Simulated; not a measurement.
## InAs wire along [110], 16 atoms a period, H-terminated: bands by functional

Wanted: the relaxed geometry and the bands of the InAs wire along [110], 16 atoms a period, H-terminated.

Main program and level: unnamed code; DFT PBE, plane waves, PAW; relaxation of a wire's period; PAW set soft_1, in the first sound run; inputs show where later runs differ.

### Step 1. The structure

The cell holds 28 atoms: 8 As, 12 H and 8 In. Its edges and angles: a = 19.555 Å, b = 18.461 Å, c = 4.377 Å, α = 90.0°, β = 90.0°, γ = 90.0°. Vacuum lies along a and b. The structure's axis is c.

### Step 2. Relaxing the period

Band widths follow the bond lengths, so the wire is relaxed first. The atoms and the third cell vector are free; the box across stays fixed as vacuum. A Fermi-Dirac smearing is set since the result may be a metal. The pressure printed is a third of the stress's trace over the whole box, vacuum included; only the stress along the axis is relaxed.

input.yaml

```yaml
crystal:
  lattice:
    - [19.555, 0.0, 0.0]
    - [0.0, 18.461, 0.0]
    - [0.0, 0.0, 4.3769909755]
  atoms:
    - { symbol: As, position: [0.377902987, 0.618539103, 0.0] }
    - { symbol: H, position: [0.404485269, 0.815812241, 0.0] }
    - { symbol: In, position: [0.457038758, 0.737086066, 0.0] }
    - { symbol: In, position: [0.457038758, 0.49999214, 0.0] }
    - { symbol: As, position: [0.694446071, 0.618539103, 0.0] }
    - { symbol: H, position: [0.740208941, 0.687092794, 0.0] }
    - { symbol: In, position: [0.773581842, 0.49999214, 0.0] }
    - { symbol: H, position: [0.173868576, 0.49999214, 0.210858508] }
    - { symbol: H, position: [0.826135331, 0.49999214, 0.332046358] }
    - { symbol: As, position: [0.219631446, 0.49999214, 0.5] }
    - { symbol: H, position: [0.246213727, 0.302719002, 0.5] }
    - { symbol: H, position: [0.246213727, 0.697265278, 0.5] }
    - { symbol: In, position: [0.298767216, 0.381445176, 0.5] }
    - { symbol: In, position: [0.298767216, 0.618539103, 0.5] }
    - { symbol: As, position: [0.536174529, 0.262898213, 0.5] }
    - { symbol: As, position: [0.536174529, 0.737086066, 0.5] }
    - { symbol: As, position: [0.536174529, 0.49999214, 0.5] }
    - { symbol: H, position: [0.581937399, 0.194344522, 0.5] }
    - { symbol: H, position: [0.581937399, 0.805639758, 0.5] }
    - { symbol: In, position: [0.6153103, 0.381445176, 0.5] }
    - { symbol: In, position: [0.6153103, 0.618539103, 0.5] }
    - { symbol: H, position: [0.826135331, 0.49999214, 0.667953642] }
    - { symbol: H, position: [0.173868576, 0.49999214, 0.789141492] }
    - { symbol: As, position: [0.377902987, 0.381445176, 0.0] }
    - { symbol: H, position: [0.404485269, 0.184172038, 0.0] }
    - { symbol: In, position: [0.457038758, 0.262898213, 0.0] }
    - { symbol: As, position: [0.694446071, 0.381445176, 0.0] }
    - { symbol: H, position: [0.740208941, 0.312891485, 0.0] }
kpoints:
  mp_grid: { grid: [1, 1, 19] }
scf:
  occupations: { method: fermi_dirac, width: 0.05 }
hamiltonian:
  xc: pbe
  pseudopotentials: { kind: paw, paw: { folder: soft_1 } }
relax:
  cell: { fix: [a, b, alpha, beta, gamma] }
  max_steps: 45
  f_tol: 0.03
```

On the command line:

```
$ dft run input.yaml --threads 8 --pin off --max-ram 16384MiB --backend cpu --events-out ev --progress --plain --runs-dir out
```

Numbers of over 12 decimals in the logs are rounded to 6 here.

What it wrote:

```text
Engine: dft, aarch64-unknown-linux-gnu
Pseudopotentials: kind: paw
Pseudopotential: As, paw, valence charge 15, recommended cutoff 420 eV (normal), soft_1/As.paw
Pseudopotential: H, paw, valence charge 1, recommended cutoff 420 eV (normal), soft_1/H.paw
Pseudopotential: In, paw, valence charge 13, recommended cutoff 420 eV (normal), soft_1/In.paw
Functional definition: PBE
  parameter kappa = 0.804
  parameter beta = 0.066725
  exchange = pbe_x(kappa = kappa, mu = beta*pi^2/3)
  correlation = pbe_c(beta = beta)
Crystal: 28 atoms, lattice volume = 1580.115 Å³
Basis set: ecut = 420 eV, 30891 PW (Γ), exchange–correlation on 270×250×60 points (8 copies of the dense FFT grid, shifted against one another)
Bands: 146, of which v1, the nominal top of the filled ones, is band 118 counted from 1 (117 counted from 0)
Symmetry: 4 space group operations
Space group: Pmm2 (ITA 25), of the structure as read, at distance tolerance 1.2e-4 Å
k-points: 10 of 19
Non-local potential: As, projectors of the file, l = 0: 2, l = 1: 2, l = 2: 3, l = 3: 1
Non-local potential: H, projectors of the file, l = 0: 2, l = 1: 1
Non-local potential: In, projectors of the file, l = 0: 2, l = 1: 2, l = 2: 2, l = 3: 1
PAW form: soft (Blöchl's): semilocal exchange-correlation on the pseudo side does not see the compensation charge
PAW one-centre angular grid: As, 590 points (default); XC on 64 Gauss nodes
PAW one-centre angular grid: H, 110 points (default); XC on 64 Gauss nodes
PAW one-centre angular grid: In, 590 points (default); XC on 64 Gauss nodes
Initial density: superposition of atomic densities (neutral atoms: chi_scale 0, normalization atom)
Initial wavefunctions: pseudopotential atomic-orbital guess
Functional: x = pbe(κ = 0.804, μ = 0.219515), c = pbe(β = 0.066725)
SCF iter   1: F=—  HF=-83825.316497 eV  |F-HF|=—  |Δ(HF+E_count)|=         —  Δρ=2.81e-2  dr2=1.62e1  ethr=3.10e-3  ⟨swp⟩=6.6  Hψ=6123  notcnv=0  defer=44
preconditioner: auto → Resta (q_TF=auto, 1.987 Å⁻¹)  ε∞=1.8  [insulator: Δε(μ)=1.061 eV  Ē_g=13.047 eV  σ=0.050 eV  W_gap=1.00  n_scr=220 (ndim 8)  ℏωp=11.7 eV  f_vac=0.585  D(μ)=0.00/eV (n_scr^D=0)  ε∞_Penn≈1.8  vacuum switching on, ρ_ref=1.2e-2 e/Å³]
SCF iter   2: F=—  HF=-83821.149280 eV  |F-HF|=—  |Δ(HF+E_count)|=    4.17e0  Δρ=1.11e-2  dr2=3.25e0  ethr=3.10e-3  ⟨swp⟩=3.2  Hψ=2444  notcnv=0  defer=201
SCF iter   3: F=—  HF=-83821.029137 eV  |F-HF|=—  |Δ(HF+E_count)|=   1.20e-1  Δρ=6.60e-3  dr2=2.43e0  ethr=1.38e-3  ⟨swp⟩=3.6  Hψ=2118  notcnv=0  defer=167
SCF iter   4: F=—  HF=-83820.579402 eV  |F-HF|=—  |Δ(HF+E_count)|=   4.50e-1  Δρ=2.23e-3  dr2=3.02e-1  ethr=1.03e-3  ⟨swp⟩=3.2  Hψ=2066  notcnv=0  defer=196
SCF iter   5: F=—  HF=-83820.563278 eV  |F-HF|=—  |Δ(HF+E_count)|=   1.61e-2  Δρ=1.27e-3  dr2=1.25e-1  ethr=1.28e-4  ⟨swp⟩=3.8  Hψ=1940  notcnv=0  defer=182
SCF iter   6: F=—  HF=-83820.554202 eV  |F-HF|=—  |Δ(HF+E_count)|=   9.08e-3  Δρ=6.27e-4  dr2=1.48e-2  ethr=5.28e-5  ⟨swp⟩=2.6  Hψ=1660  notcnv=0  defer=180
SCF iter   7: F=—  HF=-83820.553743 eV  |F-HF|=—  |Δ(HF+E_count)|=   4.59e-4  Δρ=3.33e-4  dr2=3.26e-3  ethr=6.27e-6  ⟨swp⟩=1.5  Hψ=1665  notcnv=0  defer=179
SCF iter   8: F=—  HF=-83820.554312 eV  |F-HF|=—  |Δ(HF+E_count)|=   5.69e-4  Δρ=8.83e-5  dr2=1.58e-4  ethr=1.38e-6  ⟨swp⟩=2.0  Hψ=1551  notcnv=0  defer=179
SCF iter   9: F=—  HF=-83820.554446 eV  |F-HF|=—  |Δ(HF+E_count)|=   1.34e-4  Δρ=2.35e-5  dr2=1.41e-5  ethr=6.70e-8  ⟨swp⟩=2.0  Hψ=2464  notcnv=0  defer=179
SCF iter  10: F=—  HF=-83820.554341 eV  |F-HF|=—  |Δ(HF+E_count)|=   1.05e-4  Δρ=8.81e-6  dr2=3.67e-6  ethr=5.99e-9  ⟨swp⟩=2.0  Hψ=2499  notcnv=0  defer=179
SCF iter  11: F=—  HF=-83820.554342 eV  |F-HF|=—  |Δ(HF+E_count)|=   1.19e-6  Δρ=3.17e-6  dr2=2.63e-7  ethr=1.55e-9  ⟨swp⟩=2.0  Hψ=1577  notcnv=0  defer=179
SCF iter  12: F=-83820.554343 eV  HF=-83820.554343 eV  |F-HF|=4.19e-8  |Δ(HF+E_count)|=   2.43e-7  Δρ=1.35e-6  dr2=8.84e-8  ethr=4.24e-11  ⟨swp⟩=4.5  Hψ=4250  notcnv=0
SCF 1 converged in 12 iterations: F = -83820.554343 eV  dr2 = 8.84e-8
  greatest PAW one-centre occupation: 0.999 electrons in one spin orbital (limit 2), on the As atom at site 9 (counted from 0), in its partial waves of l = 2
relax step   1: F+E_penalty+E_count = -83820.55434255 eV  Δ(F+E_penalty+E_count) = +0.000e0 eV  max|allowed force component| = 1.110e0 eV/Å  Δτ_max = 0.0000 Å  P = -0.097 GPa  Ω = 1580.115 Å³  fix = [a, b, alpha, beta, gamma]  reactions: a -0.187, b -0.356 GPa  (12 SCF iters, dr2 threshold 1.00e-7 eV, accepted)
Crystal: 28 atoms, lattice volume = 1590.959 Å³
Basis set: ecut = 420 eV, 31115 PW (Γ), exchange–correlation on 270×250×60 points (8 copies of the dense FFT grid, shifted against one another)
Initial density: handed on by an earlier stage of this run
Initial wavefunctions: those handed on with the density
iter 1 solved again at ethr=2.24e-4 eV; its pass at ethr=3.10e-3 eV (dr2=5.29e-1 eV) is discarded
SCF iter   1: F=—  HF=-83821.325705 eV  |F-HF|=—  |Δ(HF+E_count)|=         —  Δρ=5.48e-3  dr2=5.28e-1  ethr=2.24e-4  ⟨swp⟩=5.4  Hψ=6828  notcnv=0  defer=1
preconditioner: auto → none  [metal: Δε(μ)=0.103 eV  Ē_g=13.222 eV  σ=0.050 eV  W_gap=0.47  n_scr=220 (ndim 8)  ℏωp=11.6 eV  f_vac=0.618  D(μ)=0.87/eV (n_scr^D=0)]
SCF iter   2: F=—  HF=-83821.298287 eV  |F-HF|=—  |Δ(HF+E_count)|=   2.74e-2  Δρ=3.26e-3  dr2=5.07e-1  ethr=2.24e-4  ⟨swp⟩=5.3  Hψ=4141  notcnv=0  defer=86
preconditioner: auto → Resta (q_TF=auto, 1.985 Å⁻¹)  ε∞=1.8  [insulator: Δε(μ)=0.292 eV  Ē_g=13.212 eV  σ=0.050 eV  W_gap=0.90  n_scr=220 (ndim 8)  ℏωp=11.6 eV  f_vac=0.619  D(μ)=0.21/eV (n_scr^D=0)  ε∞_Penn≈1.8  vacuum switching on, ρ_ref=1.3e-2 e/Å³]
SCF iter   3: F=—  HF=-83821.215567 eV  |F-HF|=—  |Δ(HF+E_count)|=   8.27e-2  Δρ=2.04e-3  dr2=4.93e-2  ethr=2.15e-4  ⟨swp⟩=3.8  Hψ=1860  notcnv=0  defer=136
SCF iter   4: F=—  HF=-83821.210704 eV  |F-HF|=—  |Δ(HF+E_count)|=   4.86e-3  Δρ=5.90e-4  dr2=5.97e-3  ethr=2.09e-5  ⟨swp⟩=2.1  Hψ=2029  notcnv=0  defer=166
SCF iter   5: F=—  HF=-83821.210339 eV  |F-HF|=—  |Δ(HF+E_count)|=   3.65e-4  Δρ=1.84e-4  dr2=1.15e-3  ethr=2.53e-6  ⟨swp⟩=2.0  Hψ=2168  notcnv=0  defer=166
SCF iter   6: F=—  HF=-83821.210158 eV  |F-HF|=—  |Δ(HF+E_count)|=   1.81e-4  Δρ=7.92e-5  dr2=2.35e-4  ethr=4.88e-7  ⟨swp⟩=2.1  Hψ=1656  notcnv=0  defer=166
SCF iter   7: F=—  HF=-83821.210147 eV  |F-HF|=—  |Δ(HF+E_count)|=   1.10e-5  Δρ=3.46e-5  dr2=2.03e-5  ethr=9.94e-8  ⟨swp⟩=2.0  Hψ=1523  notcnv=0  defer=167
SCF iter   8: F=—  HF=-83821.210154 eV  |F-HF|=—  |Δ(HF+E_count)|=   6.73e-6  Δρ=1.21e-5  dr2=4.32e-6  ethr=8.60e-9  ⟨swp⟩=2.1  Hψ=1675  notcnv=0  defer=167
[...]
relax step   6: F+E_penalty+E_count = -83821.44198023 eV  Δ(F+E_penalty+E_count) = -1.686e-3 eV  max|allowed force component| = 1.910e-2 eV/Å  Δτ_max = 0.0370 Å  P = -0.004 GPa  Ω = 1609.585 Å³  energy of the carried Pulay correction = -3.263e-3 eV  fix = [a, b, alpha, beta, gamma]  reactions: a -0.007, b -0.004 GPa  (7 SCF iters, dr2 threshold 2.48e-7 eV, accepted)
Initial wavefunctions: pseudopotential atomic-orbital guess (no wavefunctions were taken with the density)
iter 1 solved again at ethr=4.06e-8 eV; its pass at ethr=3.10e-3 eV (dr2=9.57e-5 eV) is discarded
SCF iter   1: F=—  HF=-83821.437637 eV  |F-HF|=—  |Δ(HF+E_count)|=         —  Δρ=7.31e-5  dr2=2.87e-6  ethr=4.06e-8  ⟨swp⟩=4.5  Hψ=10475  notcnv=0
preconditioner: auto → Resta (q_TF=auto, 1.981 Å⁻¹)  ε∞=1.8  [insulator: Δε(μ)=0.421 eV  Ē_g=13.257 eV  σ=0.050 eV  W_gap=0.97  n_scr=220 (ndim 8)  ℏωp=11.6 eV  f_vac=0.624  D(μ)=0.06/eV (n_scr^D=0)  ε∞_Penn≈1.8  vacuum switching on, ρ_ref=1.3e-2 e/Å³]
SCF iter   2: F=—  HF=-83821.442864 eV  |F-HF|=—  |Δ(HF+E_count)|=   5.23e-3  Δρ=3.67e-5  dr2=7.57e-7  ethr=1.22e-9  ⟨swp⟩=3.1  Hψ=2587  notcnv=0
SCF iter   3: F=—  HF=-83821.445487 eV  |F-HF|=—  |Δ(HF+E_count)|=   2.62e-3  Δρ=5.73e-6  dr2=5.88e-7  ethr=3.21e-10  ⟨swp⟩=3.0  Hψ=2284  notcnv=0
SCF iter   4: F=—  HF=-83821.445589 eV  |F-HF|=—  |Δ(HF+E_count)|=   1.03e-4  Δρ=1.62e-6  dr2=2.38e-8  ethr=2.49e-10  ⟨swp⟩=2.0  Hψ=1755  notcnv=0
SCF iter   5: F=—  HF=-83821.445603 eV  |F-HF|=—  |Δ(HF+E_count)|=   1.40e-5  Δρ=4.49e-7  dr2=5.65e-9  ethr=1.01e-11  ⟨swp⟩=2.6  Hψ=1959  notcnv=0
SCF iter   6: F=—  HF=-83821.445604 eV  |F-HF|=—  |Δ(HF+E_count)|=   9.20e-7  Δρ=1.67e-7  dr2=1.98e-9  ethr=2.40e-12  ⟨swp⟩=2.0  Hψ=1783  notcnv=0
SCF iter   7: F=-83821.445605 eV  HF=-83821.445604 eV  |F-HF|=2.97e-8  |Δ(HF+E_count)|=   9.47e-8  Δρ=7.23e-8  dr2=2.18e-10  ethr=1.00e-12  ⟨swp⟩=3.0  Hψ=4800  notcnv=0
SCF 7 converged in 7 iterations: F = -83821.445605 eV  dr2 = 2.18e-10
relax step   7: F+E_penalty+E_count = -83821.44560451 eV  Δ(F+E_penalty+E_count) = -3.624e-3 eV  max|allowed force component| = 1.937e-2 eV/Å  Δτ_max = 0.0000 Å  P = -0.002 GPa  Ω = 1609.585 Å³  fix = [a, b, alpha, beta, gamma]  reactions: a -0.006, b -0.003 GPa  stress off target by 2.66e-3 GPa on what of the cell is left free  SCF on the basis re-selected at this cell (its energy is not comparable with the rows above)  (7 SCF iters)
basis re-selected at this cell: Δ(F+E_penalty+E_count) = -3.624e-3 eV, ΔP = +0.002 GPa vs the last step (what re-selecting the basis moved, of the pressure what is left beyond the Pulay correction that the steps carried, after the strain that the cell walked since its last selection, with what the two solves' SCF thresholds leave and, on support functions, any second-order correction that the steps lacked; it is no m [...]
SCF converged after 7 iterations
Free energy (F): -83821.445605 eV
Harris-Foulkes:  -83821.445604 eV  (|F-HF|=2.97e-8)
Internal energy: -83821.444748 eV  (E = F + TS)
E sigma→0 (E₀):  -83821.445176 eV
Entropy (-TS):   -0.000857 eV (-0.031 meV/atom)
Fermi energy:    -0.503972 eV
--- Per-component energies (eV) ---
  E_band       = -4577.296263
  E_kinetic    = 2674.998578
  E_local      = -125822.198640  (includes V_loc(G=0)·N_el)
  E_nonlocal   = -522.519330
  E_hartree    = 61825.801518
  E_xc         = -1802.378552
  E_vxc        = -1427.700101  (∫ρ·V_xc dr)
  E_paw        = -49793.104989  (= ΣΔE_a)
  E_vpaw       = -3131.473655  (= ΣTr[D̂ρ^β])
  E_aug_tail   = -0.009484  (compensation charges beyond the density's cutoff)
  E_ewald      = 29617.966151
  E_smearing   = -0.000857  (= −TS)
  E_closure    = 0.000000  (closes the sum)
  Σ components = -83821.445605   (vs F -83821.445605, Δ=0.00e0)
--- Forces (eV/Å), atoms counted from 1 ---
  atom   1  As     0.00034219     0.00433032    -0.00000000
  atom   2  H      0.00280051    -0.00452928     0.00000000
  atom   3  In     0.00379719     0.00449898    -0.00000000
  atom   4  In    -0.01037696    -0.00000000     0.00000000
  atom   5  As     0.00462223     0.00861200    -0.00000000
  atom   6  H     -0.00360821    -0.01936838     0.00000000
  atom   7  In    -0.00786569    -0.00000000     0.00000000
  atom   8  H     -0.00170902    -0.00000000     0.00024826
  atom   9  H      0.00249243     0.00000000     0.00160529
  atom  10  As     0.00918969     0.00000000    -0.00000000
  atom  11  H      0.00897162     0.00434801    -0.00000000
  atom  12  H      0.00897162    -0.00434801    -0.00000000
  atom  13  In    -0.01435172    -0.00422305     0.00000000
  atom  14  In    -0.01435172     0.00422305     0.00000000
  atom  15  As    -0.00017872    -0.00293427     0.00000000
  atom  16  As    -0.00017872     0.00293427    -0.00000000
  atom  17  As     0.01397517     0.00000000    -0.00000000
  atom  18  H     -0.00125519    -0.00061148     0.00000000
  atom  19  H     -0.00125519     0.00061148     0.00000000
  atom  20  In    -0.00438125    -0.00158108     0.00000000
  atom  21  In    -0.00438125     0.00158108     0.00000000
  atom  22  H      0.00249243     0.00000000    -0.00160529
  atom  23  H     -0.00170902    -0.00000000    -0.00024826
  atom  24  As     0.00034219    -0.00433032     0.00000000
  atom  25  H      0.00280051     0.00452928    -0.00000000
  atom  26  In     0.00379719    -0.00449898     0.00000000
  atom  27  As     0.00462223    -0.00861200     0.00000000
  atom  28  H     -0.00360821     0.01936838    -0.00000000
  max |Σ_I F_I| component: 6.32e-6 eV/Å
--- Stress (GPa, compression-positive) ---
       -0.005755      -0.000000       0.000000
       -0.000000      -0.003088      -0.000000
        0.000000      -0.000000       0.002660
  P = ⅓ Tr σ = -0.0021 GPa (-0.021 kbar)
--- Relaxed structure (6 steps of the walk, 6 accepted, 1 SCFs on fresh bases) ---
  F+E_penalty+E_count = -83821.44560451 eV   max|allowed force component| = 1.937e-2 eV/Å   (the final SCF, on the basis selected at the relaxed cell)
  cell:  # Å, volume = 1609.5853 Å³
    - [19.555, 0, 0]
    - [0, 18.461, 0]
    - [0, 0, 4.458625]
  atoms:
    - { symbol: As, position: [0.378008, 0.620624, 1.1854449448284778e-19] }
    - { symbol: H, position: [0.406943, 0.822355, 1.1854449448284778e-19] }
    - { symbol: In, position: [0.453245, 0.741798, 1.1854449448284778e-19] }
    - { symbol: In, position: [0.454432, 0.5, 1.1854449448284778e-19] }
    - { symbol: As, position: [0.691347, 0.605023, 1.1854449448284778e-19] }
    - { symbol: H, position: [0.727740, 0.678335, 1.1854449448284778e-19] }
    - { symbol: In, position: [0.791860, 0.5, 1.1854449448284778e-19] }
    - { symbol: H, position: [0.185641, 0.5, 0.247943] }
    - { symbol: H, position: [0.829578, 0.5, 0.356398] }
    - { symbol: As, position: [0.238213, 0.5, 0.5] }
    - { symbol: H, position: [0.242158, 0.297979, 0.5] }
    - { symbol: H, position: [0.242158, 0.702021, 0.5] }
    - { symbol: In, position: [0.301569, 0.368172, 0.5] }
    - { symbol: In, position: [0.301569, 0.631828, 0.5] }
    - { symbol: As, position: [0.530027, 0.271850, 0.5] }
    - { symbol: As, position: [0.530027, 0.728150, 0.5] }
    - { symbol: As, position: [0.532005, 0.5, 0.5] }
    - { symbol: H, position: [0.576592, 0.205500, 0.5] }
    - { symbol: H, position: [0.576592, 0.794500, 0.5] }
    - { symbol: In, position: [0.614598, 0.384847, 0.5] }
    - { symbol: In, position: [0.614598, 0.615153, 0.5] }
    - { symbol: H, position: [0.829578, 0.5, 0.643602] }
    - { symbol: H, position: [0.185641, 0.5, 0.752057] }
    - { symbol: As, position: [0.378008, 0.379376, 1.1854449448284778e-19] }
    - { symbol: H, position: [0.406943, 0.177645, 1.1854449448284778e-19] }
    - { symbol: In, position: [0.453245, 0.258202, 1.1854449448284778e-19] }
    - { symbol: As, position: [0.691347, 0.394977, 1.1854449448284778e-19] }
    - { symbol: H, position: [0.727740, 0.321665, 1.1854449448284778e-19] }
```

Elapsed: 5.2 min, on 8 threads of Arm Neoverse V1, shared host; peak memory 7.5 GiB; 41 min of CPU time.

Relaxation path:

```csv
step,energy less that of the first step (eV),largest force component (eV/Å),pressure (GPa),volume (Å³)
1,0.0000,1.1100,-0.10,1580.12
2,-0.6558,0.5779,-0.04,1590.96
3,-0.8561,0.1124,0.03,1602.82
4,-0.8776,0.0436,0.01,1609.16
5,-0.8860,0.0630,0.00,1608.87
6,-0.8876,0.0191,0.00,1609.59
7*,-0.8913,0.0194,0.00,1609.59
```

Relaxation steps marked * repeat the geometry before them on a plane-wave basis chosen anew for their cell, so energy and pressure can jump there.

Forces are held to the 4 operations that the run works with; a distortion that breaks them can't arise in this run.

```csv
cell as run,before,after,change
c (Å),4.377,4.459,+1.9 %
```

The atoms that moved most (Å, along periodic axes as changes of fractional coordinates times the final cell, across vacuum about the mean position):

```csv
atom,dx,dy,dz,length
As10,0.363,0.000,0.000,0.363
In7,0.357,0.000,0.000,0.357
H28,-0.244,0.162,0.000,0.293
H6,-0.244,-0.162,0.000,0.293
H8,0.230,0.000,0.165,0.283
H23,0.230,0.000,-0.165,0.283
As27,-0.061,0.250,0.000,0.257
As5,-0.061,-0.250,0.000,0.257
```

This step gave:

* energy at zero smearing: -83821.4452 eV
* cell length along the wire: 4.459 Å

The cell's length comes to 4.459 Å with spin left out.

(Continued in part 2 of 2.)

[Logs are printed without paths, hosts, clocks, repeated set-up lines and the standing remarks that a program may print on its own settings, such as how far it seeks lower states.]

[Hosts, paths, dates, database ids (printed as entryN), source tags and the programs' standing remarks are cut or masked in the printed files.]
